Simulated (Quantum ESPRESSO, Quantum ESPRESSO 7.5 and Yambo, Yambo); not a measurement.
**GeS (puckered monolayer (GeS type)): Bethe-Salpeter spectra with Yambo**

Wanted: excitons and ε₂ of GeS (puckered monolayer (GeS type)), with cost.

Program: Quantum ESPRESSO 7.5 and Yambo 5.3.0. Level of theory: PBE and many-body steps on it, plane waves. Results are calculated unless marked as measured.

## 1. The starting structure

The cell holds 4 atoms: 2 Ge and 2 S. Cell: a = 4.458 Å, b = 3.664 Å, c = 14.000 Å, α = 90.0°, β = 90.0°, γ = 90.0°. Vacuum lies along c.

The structure was relaxed with PBE. The runs that relaxed it are not among those shown.

## 2. Empty states on the mesh, 4×6×1 mesh, 92 bands

This step: Quantum ESPRESSO 7.5; DFT, PBE, plane waves, norm-conserving pseudopotentials.

The sums over transitions need many empty states on a uniform mesh; this step solves for them.

The input, pw.in:

```
&control
  calculation = 'nscf'
  prefix = 'x'
  outdir = 'o'
  pseudo_dir = 'pseudo'
/
&system
  ibrav = 0
  nat = 4
  ntyp = 2
  ecutwfc = 116.0
  nbnd = 92
  force_symmorphic = .true.
/
&electrons
  conv_thr = 1e-9
  electron_maxstep = 80
  diago_full_acc = .true.
  diago_thr_init = 5e-6
/
ATOMIC_SPECIES
  Ge 72.63 Ge.upf
  S 32.06 S.upf
CELL_PARAMETERS angstrom
  4.4582993760 0.0000000000 0.0000000000
  0.0000000000 3.6641694970 0.0000000000
  0.0000000000 0.0000000000 14.0000000000
ATOMIC_POSITIONS crystal
  Ge 0.1156622852 0.0000000000 0.5912362646
  S 0.4843377147 0.5000000000 0.5766556336
  Ge 0.6156622852 0.5000000000 0.4087631292
  S -0.0156622852 0.0000000000 0.4233437602
K_POINTS automatic
  4 6 1 0 0 0
```

Launch:

```console
$ OMP_NUM_THREADS=1 mpirun -n 8 pw.x -nk 4 -in pw.in > pw.out
```

Log:

```text
Program PWSCF v.7.5 starts

     This program is part of the open-source Quantum ESPRESSO suite
     for quantum simulation of materials; please cite
         "P. Giannozzi et al., J. Phys.:Condens. Matter 21 395502 (2009);
         "P. Giannozzi et al., J. Phys.:Condens. Matter 29 465901 (2017);
         "P. Giannozzi et al., J. Chem. Phys. 152 154105 (2020);
     in publications or presentations arising from this work. More details at

     Atomic positions and unit cell read from directory:
     o/x.save/

     Message from routine setup:
[...]
-163.5367-163.5366-110.6881-110.6881-110.6881-110.6880-110.6322-110.6321
[...]
18.8442  19.0751  19.1051  19.5227  19.9720  20.1438  20.7102  20.8113
    21.1434  21.4243  21.9901  22.2047  22.5032  22.6600  23.1383  23.2537
    23.4277  23.4406  23.9383  24.2085

          k = 0.0000-0.6084 0.0000 ( 32620 PWs)   bands (ev):

     [... further k-points ...]

     highest occupied, lowest unoccupied level (ev):    -0.3306    1.5439

     XML data file, pseudopotentials, collected wavefunctions

=------------------------------------------------------------------------------=
   JOB DONE.
=------------------------------------------------------------------------------=
```

The job ended after 35 s (8 MPI ranks of Intel Xeon 6975P-C (Granite Rapids), shared host; peak memory 1.8 GiB; 4.7 min of CPU time).

Numbers from this step:

* gap: 1.875 eV
* k of the valence top: 0, 0, 0
* k of the conduction bottom: 0, 0.3333, 0
* least direct gap: 1.916 eV
* k points computed: 12
* lowest point of the top converged band, above the valence top: 23.79 eV

On this mesh the gap is 1.875 eV.

The density comes from a self-consistent run that is not shown.

## 3. Conversion and set-up

This step: Yambo 5.3.0; conversion and set-up on PBE, plane waves, norm-conserving pseudopotentials.

The states are converted to the many-body program's format and the q mesh is built.

Launch:

```console
$ (cd o/x.save; p2y > p2y.log; mv SAVE ../..); yambo > setup.log
```

Log:

```text
 Yambo, version 5.3.0

 [02] CORE Variables Setup
 =========================

  [02.01] Unit cells
  ==================

  Cell kind             :  Unknown
  Atoms in the cell     :  Ge  S
  number of Ge atoms    :  2
  number of S  atoms    :  2

  List of atomic masses
  Mass of Ge    :  72.63000
  Mass of S     :  32.06000

  List of atomic coordinates    : [cc]
  Ge1       :   0.97445   0.00000  15.64184  order 1
  Ge2       :   5.18693   3.46214  10.81431  order 3
  S1       :   4.08053   3.46214  15.25610  order 2
  S2       :  -0.13195   0.00000  11.20005  order 4

[...]
K/Q-points units:
 rlu = crystal or reduced units; cc = cartesian coordinates; iku = interal k-units

 Q [ 1]         [rlu]:  0.000000  0.000000  0.000000
 Q [ 2]         [rlu]:  0.000000  0.166667  0.000000
 Q [ 3]         [rlu]:  0.000000  0.333333  0.000000
[...]
Q [ 8]         [rlu]:  0.250000 -0.500000  0.000000
 Q [ 9]         [rlu]: -0.500000  0.000000  0.000000
 Q [10]         [rlu]: -0.500000  0.166667  0.000000
 Q [11]         [rlu]: -0.500000  0.333333  0.000000
 Q [12]         [rlu]: -0.500000 -0.500000  0.000000

  [03.01] X indexes
  =================

   [03.01.01] Sigma indexes
   ========================

 [06] Game Over & Game summary
```

## 4. Screening and self-energy, 4×6×1 mesh, 92 bands, screening to 88.4 eV

Now the one-shot GW correction: screening in the RPA, then the self-energy of the levels asked for.

This step: G0W0 on PBE, plane waves, norm-conserving pseudopotentials.

The input, gw1.in:

```
HF_and_locXC
gw0
dyson
ppa
em1d
rim_cut
rim_w
RandQpts= 3000000
RandGvec= 100 RL
CUTGeo= "slab z"
RandGvecW= 9 RL
EXXRLvcs= 116 Ry
VXCRLvcs= 464 Ry
Chimod= "HARTREE"
% BndsRnXp
 1 | 92 |
%
NGsBlkXp= 6.5 Ry
% LongDrXp
 1 | 1 | 0 |
%
% GbndRnge
 1 | 92 |
%
DysSolver= "n"
ExtendOut
PPAPntXp= 27.21138 eV
% QPkrange
 1 | 1 | 27 | 30 |
 3 | 3 | 27 | 30 |
%
```

Launch:

```console
$ OMP_NUM_THREADS=2 mpirun -n 4 yambo -F gw1.in -J gw1 -C gw1 > gw1.log
```

Log:

```text
 Yambo, version 5.3.0

 [02] CORE Variables Setup
 =========================

  [... cell, symmetries and grids as in the set-up ...]

  [02.05] Energies & Occupations
  ==============================

  [X] === General ===
  [X] Electronic Temperature                        :  0.000000  0.000000 [eV K]
  [X] Bosonic    Temperature                        :  0.000000  0.000000 [eV K]
  [X] Finite Temperature mode                       : no
  [X] El. density                                   :  0.24486E+24 [cm-3]
[...]
QP @ state[ 1 ] b range                          :  27  30
  QP @ state[ 2 ] K range                          :  3  3
  QP @ state[ 2 ] b range                          :  27  30
  GF energies kind                                 : Perdew, Burke & Ernzerhof(X)+Perdew, Burke & Ernzerhof(C)
  GF WF`s kind                                     : Perdew, Burke & Ernzerhof(X)+Perdew, Burke & Ernzerhof(C)
  Xs energies kind                                 : Perdew, Burke & Ernzerhof(X)+Perdew, Burke & Ernzerhof(C)
  Xs WF`s kind                                     : Perdew, Burke & Ernzerhof(X)+Perdew, Burke & Ernzerhof(C)

 [14] Game Over & Game summary
```

Numbers from this step:

| Item | Value |
| --- | --- |
| G0W0 gap on the points computed | 3.207 eV |
| starting gap on the mesh | 1.875 eV |
| k of the valence top | 0, 0, 0 |
| k of the conduction bottom | 0, 0, 0 |
| least direct G0W0 gap on the computed points | 3.207 eV |

The gap on the mesh goes from 1.87 eV to 3.21 eV, a correction of +1.33 eV.

The gap opens by 1.332 eV; the next steps shift the empty bands rigidly by 1.291 eV, the correction at the start's least direct gap. The exciton steps add spin-orbit coupling, which this shift does not hold.

## 5. Empty states on the mesh, 4×6×1 mesh, 110 bands

This step: Quantum ESPRESSO 7.5; DFT, PBE with spin-orbit coupling, plane waves, norm-conserving pseudopotentials.

pw.in: that of step 2 with these lines changed.

```diff
@@ -11,4 +11,6 @@
   ecutwfc = 116.0
-  nbnd = 92
+  nbnd = 110
   force_symmorphic = .true.
+  noncolin = .true.
+  lspinorb = .true.
 /
```

Launch:

```console
$ OMP_NUM_THREADS=1 mpirun -n 8 pw.x -nk 4 -in pw.in > pw.out
```

Log:

```text
[banner, memory and clock lines left out]
Program PWSCF v.7.5 starts

     Atomic positions and unit cell read from directory:
     o/x.save/

     Message from routine setup:
     using ibrav=0 with symmetry is DISCOURAGED, use correct ibrav instead

     bravais-lattice index     =            0
     lattice parameter (alat)  =       8.4250  a.u.
     unit-cell volume          =    1543.3677 (a.u.)^3
     number of atoms/cell      =            4
     number of atomic types    =            2
     number of electrons       =        56.00
[...]
k = 0.0000 0.4056 0.0000 ( 32620 PWs)   bands (ev):

  -163.4772-163.4772-163.4772-163.4772-113.5137-113.5137-113.5137-113.5137
  -109.2570-109.2570-109.2570-109.2570-109.2193-109.2193-109.2193-109.2193
[...]
10.8233  10.8238  11.1299  11.1337  11.5846  11.5856  11.5932  11.5949
    12.2657  12.2668  12.6990  12.7030  12.9598  12.9625  13.0149  13.0204
    13.8551  13.8687  14.2025  14.2186  14.2261  14.2302

          k = 0.0000-0.6084 0.0000 ( 32620 PWs)   bands (ev):

     [... further k-points ...]

     highest occupied, lowest unoccupied level (ev):    -0.3281    1.5116

     XML data file, pseudopotentials, collected wavefunctions
```

The job ended after 1.7 min (8 MPI ranks; peak memory 3.4 GiB; 14 min of CPU time).

This step gave:

```yaml
gap: 1.840 eV
k_of_the_valence_top: 0, 0, 0
k_of_the_conduction_bottom: 0, 0.3333, 0
least_direct_gap: 1.911 eV
k_points_computed: 12
lowest_point_of_the_top_converged_band_above_the_valence_top: 13.78 eV
```

On this mesh the gap is 1.840 eV.

The density comes from a self-consistent run that is not shown, made with spin-orbit coupling and fully relativistic files.

## 6. Conversion and set-up

This step: Yambo 5.3.0; conversion and set-up on PBE with spin-orbit coupling, plane waves, norm-conserving pseudopotentials.

Launch:

```console
$ (cd o/x.save; p2y > p2y.log; mv SAVE ../..); yambo > setup.log
```

Log:

```text
 Yambo, version 5.3.0

 [02] CORE Variables Setup
 =========================

  [02.01] Unit cells
  ==================

  Cell kind             :  Unknown
  Atoms in the cell     :  Ge  S
  number of Ge atoms    :  2
  number of S  atoms    :  2

  List of atomic masses
  Mass of Ge    :  72.63000
  Mass of S     :  32.06000

  List of atomic coordinates    : [cc]
  Ge1       :   0.97445   0.00000  15.64184  order 1
  Ge2       :   5.18693   3.46214  10.81431  order 3
  S1       :   4.08053   3.46214  15.25610  order 2
  S2       :  -0.13195   0.00000  11.20005  order 4

[...]
K/Q-points units:
 rlu = crystal or reduced units; cc = cartesian coordinates; iku = interal k-units

 Q [ 1]         [rlu]:  0.000000  0.000000  0.000000
 Q [ 2]         [rlu]:  0.000000  0.166667  0.000000
 Q [ 3]         [rlu]:  0.000000  0.333333  0.000000
[...]
Q [ 8]         [rlu]:  0.250000 -0.500000  0.000000
 Q [ 9]         [rlu]: -0.500000  0.000000  0.000000
 Q [10]         [rlu]: -0.500000  0.166667  0.000000
 Q [11]         [rlu]: -0.500000  0.333333  0.000000
 Q [12]         [rlu]: -0.500000 -0.500000  0.000000

  [03.01] X indexes
  =================

   [03.01.01] Sigma indexes
   ========================

 [06] Game Over & Game summary
```

(Part 1 of 3 ends here.)

[Paths, hosts, dates, memory and timing lines, banners, echoed tables and standing remarks are left out of the program output.]

[Logs are printed without paths, hosts, clocks, repeated set-up lines and the standing remarks that a program may print on its own settings, such as how far it seeks lower states.]

[Runs of the session that timed out or met a known fault of the program may be left out.]

[Hosts, paths, dates, database ids (printed as entryN), source tags and the programs' standing remarks are cut or masked in the printed files.]
